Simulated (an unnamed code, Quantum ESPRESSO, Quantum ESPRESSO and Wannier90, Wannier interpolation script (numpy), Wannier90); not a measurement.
# Spin Hall response of free-standing triangular Nb monolayer, spacing 2.904 A

How well does free-standing triangular Nb monolayer, spacing 2.904 A turn a charge current into a spin current?

Main program and level: Quantum ESPRESSO and Wannier90; PBE, plane waves, spinors with spin–orbit coupling; Wannier interpolation.

This is a report of a sequence of runs, with most program output left out.

### Step 1. The structure

The cell holds 1 atom: 1 Nb. Cell: a = 2.904 Å, b = 2.904 Å, c = 14.000 Å, α = 90.0°, β = 90.0°, γ = 120.0°. model lattice. Vacuum lies along c.

 

### Step 2. The state with spin–orbit coupling

Without spin–orbit coupling the anomalous Hall conductivity of a collinear magnet vanishes, so the run uses two-component states. It also sets the energy scale for the windows of the Wannier step. With the coupling on, the direction of the moments lowers the symmetry and decides which components may be finite.

Starting order: parallel moments, majority spin along (0.00, 0.00, 1.00).

Input file scf.in:

```
&control
  calculation = 'scf', prefix = 'w', outdir = './tmp', pseudo_dir = './pseudo'
/
&system
  ibrav = 0, nat = 1, ntyp = 1
  ecutwfc = 70
  occupations = 'smearing', smearing = 'mp', degauss = 0.009996
  nbnd = 29
  noncolin = .true., lspinorb = .true.
  starting_magnetization(1) = 0.115, angle1(1) = 0.0000, angle2(1) = 0.0000
/
&electrons
  conv_thr = 1e-09, mixing_beta = 0.4, mixing_mode = 'plain', electron_maxstep = 100
/
CELL_PARAMETERS angstrom
 2.90400000 0.00000000 0.00000000
 -1.45200000 2.51493800 0.00000000
 0.00000000 0.00000000 14.00000000
ATOMIC_SPECIES
 Nb 1.0 Nb.upf
ATOMIC_POSITIONS crystal
 Nb 0.00000000 0.00000000 0.50000000
K_POINTS automatic
 10 10 1 0 0 0
```

Started as:

```console
> OMP_NUM_THREADS=1 mpirun -n 2 pw.x -nk 2 -in scf.in > scf.out
```

It took 60 s on 2 MPI ranks of Arm Neoverse V2, shared host; 2 min of CPU time.

Read from the output:

```
Fermi energy           : -0.4172 eV
magnetization          : 0, 0, 0 μB
absolute magnetization : 0 μB
```

Spin moment in the sphere by atom:

| atom | x (μB) | y (μB) | z (μB) | size |
| --- | --- | --- | --- | --- |
| Nb1 | 0.0000 | 0.0000 | -0.0001 | 0.0001 |

The moments are lost.

### Step 3. States along a path

A path that lies mostly off the mesh serves as the test of the interpolation.

Input file bands.in:

```
&control
  calculation = 'bands', prefix = 'w', outdir = './tmp', pseudo_dir = './pseudo', verbosity = 'low'
/
&system
  ibrav = 0, nat = 1, ntyp = 1
  ecutwfc = 70
  occupations = 'smearing', smearing = 'mp', degauss = 0.009996
  nbnd = 29
  noncolin = .true., lspinorb = .true.
  starting_magnetization(1) = 0.115, angle1(1) = 0.0000, angle2(1) = 0.0000
/
&electrons
  conv_thr = 1e-09, mixing_beta = 0.4, mixing_mode = 'plain', electron_maxstep = 100, diago_full_acc = .true.
/
CELL_PARAMETERS angstrom
 2.90400000 0.00000000 0.00000000
 -1.45200000 2.51493800 0.00000000
 0.00000000 0.00000000 14.00000000
ATOMIC_SPECIES
 Nb 1.0 Nb.upf
ATOMIC_POSITIONS crystal
 Nb 0.00000000 0.00000000 0.50000000
K_POINTS crystal_b
4
 0.00000000 0.00000000 0.00000000 10
 0.49999998 0.00000002 0.00000000 10
 0.33333332 0.33333337 0.00000000 10
 0.00000000 0.00000000 0.00000000 10
```

Started as:

```console
> OMP_NUM_THREADS=1 mpirun -n 2 pw.x -nk 2 -in bands.in > bands.out
```

It took 80 s on 2 MPI ranks; 2.7 min of CPU time.

### Step 4. Non-self-consistent run

This interface needs every point of a uniform mesh, without symmetry, and many empty states for the outer window.

Input file nscf.in:

```
&control
  calculation = 'nscf', prefix = 'w', outdir = './tmp', pseudo_dir = './pseudo', verbosity = 'low'
/
&system
  ibrav = 0, nat = 1, ntyp = 1
  ecutwfc = 70
  occupations = 'smearing', smearing = 'mp', degauss = 0.009996
  nbnd = 89
  noncolin = .true., lspinorb = .true.
  starting_magnetization(1) = 0.115, angle1(1) = 0.0000, angle2(1) = 0.0000
  nosym = .true., noinv = .true.
/
&electrons
  conv_thr = 1e-09, mixing_beta = 0.4, mixing_mode = 'plain', electron_maxstep = 100, diago_full_acc = .true.
/
CELL_PARAMETERS angstrom
 2.90400000 0.00000000 0.00000000
 -1.45200000 2.51493800 0.00000000
 0.00000000 0.00000000 14.00000000
ATOMIC_SPECIES
 Nb 1.0 Nb.upf
ATOMIC_POSITIONS crystal
 Nb 0.00000000 0.00000000 0.50000000
K_POINTS crystal
25
 0.0000000000 0.0000000000 0.0000000000 0.04000000
 0.0000000000 0.2000000000 0.0000000000 0.04000000
 0.0000000000 0.4000000000 0.0000000000 0.04000000
 ... (the rest of the uniform mesh)
```

Started as:

```console
> OMP_NUM_THREADS=1 mpirun -n 2 pw.x -nk 2 -in nscf.in > nscf.out
```

The job ended after 4.9 min (2 MPI ranks).

### Step 5. The interface to Wannier90

Overlaps between neighbouring points give spreads and the position operator; the spin matrices serve the spin current.

Input file pw2wan.in:

```
&inputpp
  outdir = './tmp', prefix = 'w', seedname = 'w'
  write_mmn = .true., write_amn = .true., write_spn = .true., spn_formatted = .true.
/
```

Started as:

```console
> OMP_NUM_THREADS=1 mpirun -n 2 pw2wannier90.x -in pw2wan.in > pw2wannier90.out
```

Elapsed: 35 s, on 2 MPI ranks.

### Step 6. Wannier90

The subspace is chosen for smoothness across the zone with the frozen states kept; with no localisation steps the functions are the projections of the trial orbitals on that subspace.

Input file w.win:

```
num_wann = 18
num_bands = 81
exclude_bands = 1-8
dis_win_max = 28.91
dis_froz_max = 2.58
dis_num_iter = 100
dis_conv_tol = 1e-7
dis_mix_ratio = 0.8
num_iter = 0
conv_tol = 1e-6
conv_window = 4
num_print_cycles = 50
guiding_centres = true
spinors = true
spn_formatted = true
write_u_matrices = true
begin projections
f=0.000000,0.000000,0.500000:s;p;d
end projections
begin unit_cell_cart
ang
 2.90400000 0.00000000 0.00000000
 -1.45200000 2.51493800 0.00000000
 0.00000000 0.00000000 14.00000000
end unit_cell_cart
begin atoms_frac
Nb 0.00000000 0.00000000 0.50000000
end atoms_frac
mp_grid = 5 5 1
begin kpoints
 0.0000000000 0.0000000000 0.0000000000
 0.0000000000 0.2000000000 0.0000000000
 0.0000000000 0.4000000000 0.0000000000
 ... (the rest of the uniform mesh)
end kpoints
```

Started as:

```console
> OMP_NUM_THREADS=1 mpirun -n 2 wannier90.x w > wannier90.out
```

Numbers from this step:

* gauge-invariant spread: 20.76 Å²
* diagonal spread: 6.17e-4 Å²
* off-diagonal spread: 14.19 Å²
* total spread: 34.95 Å²

### Step 7. Check of the interpolation

Before any sum the model is held against the path.

Input file w.win:

```
(the same file with)
geninterp = true
```

Started as:

```console
> OMP_NUM_THREADS=1 postw90.x w > geninterp.out
```

Wannier model against the run's bands. Electronic bands along the path, in eV, zero at the Fermi level; # counts the bands kept:

| point | #1 | #2 | #3 | #4 | #5 | #6 | #7 | #8 |
| --- | --- | --- | --- | --- | --- | --- | --- | --- |
| Γ | -4.38 | -4.38 | -0.95 | -0.95 | 0.34 | 0.34 | 0.49 | 0.49 |
| halfway | -2.75 | -2.75 | -0.62 | -0.62 | -0.45 | -0.45 | 0.18 | 0.18 |
| M | -3.04 | -3.04 | -1.74 | -1.74 | 1.33 | 1.33 | 2.17 | 2.17 |
| halfway | -2.15 | -2.15 | -1.38 | -1.38 | 1.03 | 1.03 | 1.40 | 1.40 |
| K | -0.47 | -0.47 | -0.42 | -0.42 | -0.32 | -0.32 | -0.26 | -0.26 |
| halfway | -1.86 | -1.86 | -1.08 | -1.08 | -0.80 | -0.80 | 0.27 | 0.27 |
| Γ | -4.38 | -4.38 | -0.95 | -0.95 | 0.34 | 0.34 | 0.49 | 0.49 |

The same for DFT:

| point | #1 | #2 | #3 | #4 | #5 | #6 | #7 | #8 |
| --- | --- | --- | --- | --- | --- | --- | --- | --- |
| Γ | -4.38 | -4.38 | -0.95 | -0.95 | 0.34 | 0.34 | 0.49 | 0.49 |
| M | -3.06 | -3.06 | -1.70 | -1.70 | 1.35 | 1.35 | 2.13 | 2.13 |
| K | -0.48 | -0.48 | -0.44 | -0.44 | -0.36 | -0.36 | -0.29 | -0.29 |
| Γ | -4.38 | -4.38 | -0.95 | -0.95 | 0.34 | 0.34 | 0.49 | 0.49 |

Read from the output:

| Property | Result |
| --- | --- |
| miss along the path near the Fermi energy, r.m.s. | 0.0245 eV |
| miss along the path near the Fermi energy, largest | 0.1037 eV |

### Step 8. Sums over the zone

The spin Berry curvature peaks sharply where spin–orbit coupling splits states near the Fermi energy, so the sum is repeated on finer meshes, and a temperature smooths the occupation step.

A script takes Wannier90's subspace and gauge as they are, with no iterations of its own, and reads the exact spin matrices. Pairs of states closer than 0.02 eV are damped in the spin and orbital sums (the key broadening serves the optics alone). Meshes are rounded to multiples of the Wannier mesh, and the results are averaged over the point group, which imposes its zeros and equalities. The cell holds 14.0 Å along the normal, vacuum included. Logs give S/cm of that cell; tables and results give the sheet's conductance, and components with a current or field along the normal have no meaning. The axis is that of the majority spin, which the programs print as a positive magnetization.

Input file berry.in:

```
seed = w
model = wannier90
reduce_mesh = true
fermi_energy = -0.41720
temperature = 200
threads = 2
electrons = 5
meshes = 65 65 1  140 140 1  210 210 1
outer_window = -5.0 28.91
frozen_window = -5.0 2.58
broadening = 0.05
```

Started as:

```console
> python berry.py berry.in
```

It took 3.7 s on 2 threads; peak memory 0.16 GiB; 6.4 s of CPU time.

Counting electrons on the dense mesh moves the Fermi energy by -84 meV from the typed one; the mesh and smearing of the self-consistent run and the miss of the model all enter. All sums of the script use the moved value.

The model follows the run's bands within 1.5 eV of the Fermi energy to 24 meV r.m.s. and 104 meV at worst, inside the 50 and 400 meV that were set as limits.

On the meshes from coarse to fine the spin Hall component z:xy at 200 K reads -0.486, -0.488 and -0.487 (hbar/e) e²/h. The last step changes it by under 1 %, so at the Fermi energy the sum has settled for this model.

T = 200 K, mesh [210, 210, 1]. Spin Hall conductivity, z:xy against shift of the Fermi energy, zero at the neutral filling:

shift of the Fermi energy (eV), spin Hall conductivity, z:xy ((hbar/e) e²/h) and a bar from the least value:
```
    -1.50       0.07 ###################
    -1.40       0.09 ####################
    -1.35       0.11 ####################
    -1.25       0.24 #####################
    -1.20       0.59 #########################
    -1.10       0.94 #############################
    -1.00       0.65 ##########################
    -0.95       0.68 ##########################
    -0.85       0.51 ########################
    -0.75       0.53 ########################
    -0.70       0.53 #########################
    -0.60       0.33 ######################
    -0.55       0.18 #####################
    -0.45      -0.18 #################
    -0.35      -1.66 
    -0.30      -0.81 ##########
    -0.20      -1.04 #######
    -0.10      -0.57 ############
    -0.05      -0.50 #############
     0.00      -0.49 #############
     0.05      -0.53 #############
     0.10      -0.59 ############
     0.20      -0.58 ############
     0.30      -0.60 ############
     0.35      -0.72 ###########
     0.45      -1.09 ######
     0.55      -1.03 #######
     0.60      -0.80 ##########
     0.70      -0.41 ##############
     0.75      -0.32 ###############
     0.85      -0.20 ################
     0.95      -0.11 #################
     1.00      -0.06 ##################
     1.10       0.11 ####################
     1.20       0.51 ########################
     1.25       0.72 ###########################
     1.35       1.02 ##############################
     1.40       0.86 ############################
     1.50       0.17 #####################
```

The orbital current is built from atom-centred L of all projected shells; its size, and at times its sign, hang on that choice and on the model.

T = 200 K, mesh [210, 210, 1]. Table of orbital Hall conductivity, z:xy by shift of the Fermi energy, zero at the neutral filling:

| shift of the Fermi energy (eV) | orbital Hall conductivity, z:xy ((hbar/e) e²/h) |
| --- | --- |
| -1.50 | 2.57 |
| -1.40 | 2.82 |
| -1.35 | 2.97 |
| -1.25 | 3.33 |
| -1.20 | 3.46 |
| -1.10 | 2.73 |
| -1.00 | 2.78 |
| -0.95 | 2.79 |
| -0.85 | 2.90 |
| -0.75 | 3.04 |
| -0.70 | 3.10 |
| -0.60 | 3.19 |
| -0.55 | 3.23 |
| -0.45 | 3.76 |
| -0.35 | 4.99 |
| -0.30 | 4.91 |
| -0.20 | 4.31 |
| -0.10 | 4.07 |
| -0.05 | 4.12 |
| 0.00 | 4.16 |
| 0.05 | 4.21 |
| 0.10 | 4.26 |
| 0.20 | 4.43 |
| 0.30 | 4.67 |
| 0.35 | 4.80 |
| 0.45 | 5.03 |
| 0.55 | 5.24 |
| 0.60 | 5.33 |
| 0.70 | 5.44 |
| 0.75 | 5.50 |
| 0.85 | 5.62 |
| 0.95 | 5.78 |
| 1.00 | 5.87 |
| 1.10 | 6.04 |
| 1.20 | 6.19 |
| 1.25 | 6.37 |
| 1.35 | 6.79 |
| 1.40 | 6.79 |
| 1.50 | 7.19 |

### Step 9. Size in conductance quanta

The log gives -134.8 (ħ/e) × S/cm for a cell 14.00 Å high. A sheet's conductance is that value times the height: -134.8 S/cm × 14.00×10⁻⁸ cm = -1.887×10⁻⁵ S. One quantum is e²/h = 3.874×10⁻⁵ S, so the sheet carries -0.487 (ħ/e) × e²/h, whatever the vacuum.

### Step 10. Outcome

| Quantity | Value |
| --- | --- |
| state | non-magnetic |
| spin Hall conductivity z:xy (spin:current,field) at 200 K | -0.487 (hbar/e) e²/h |
| orbital Hall conductivity z:xy at 200 K, atom-centred L of all projected shells | 4.16 (hbar/e) e²/h |
| Wannier functions | 18, miss along the path 24 meV r.m.s. near the Fermi energy |

The spin Hall conductivity z:xy is -0.487 (hbar/e) e²/h. Only the intrinsic part is computed; wherever there are carriers, scattering adds side-jump and skew parts of either sign. The typed moments were lost or fell under 0.15 μB, so the values are those of a state taken as non-magnetic. The atoms were not relaxed.

[Logs and program files are shortened in this print: banners, set-up blocks, solver, clock and traceback lines can be left out without a mark of their own.]

[Logs are printed without paths, hosts, clocks, repeated set-up lines and the standing remarks that a program may print on its own settings, such as how far it seeks lower states.]

[Hosts, paths, dates, database ids (printed as entryN), source tags and the programs' standing remarks are cut or masked in the printed files.]

[Where a cell is said to come from a database of computed structures, the database is the Materials Project.]

[Lattice constants of own cells that a recipe calls measured were typed without a cited source.]

[This study's Quantum ESPRESSO runs used version 7.5.]
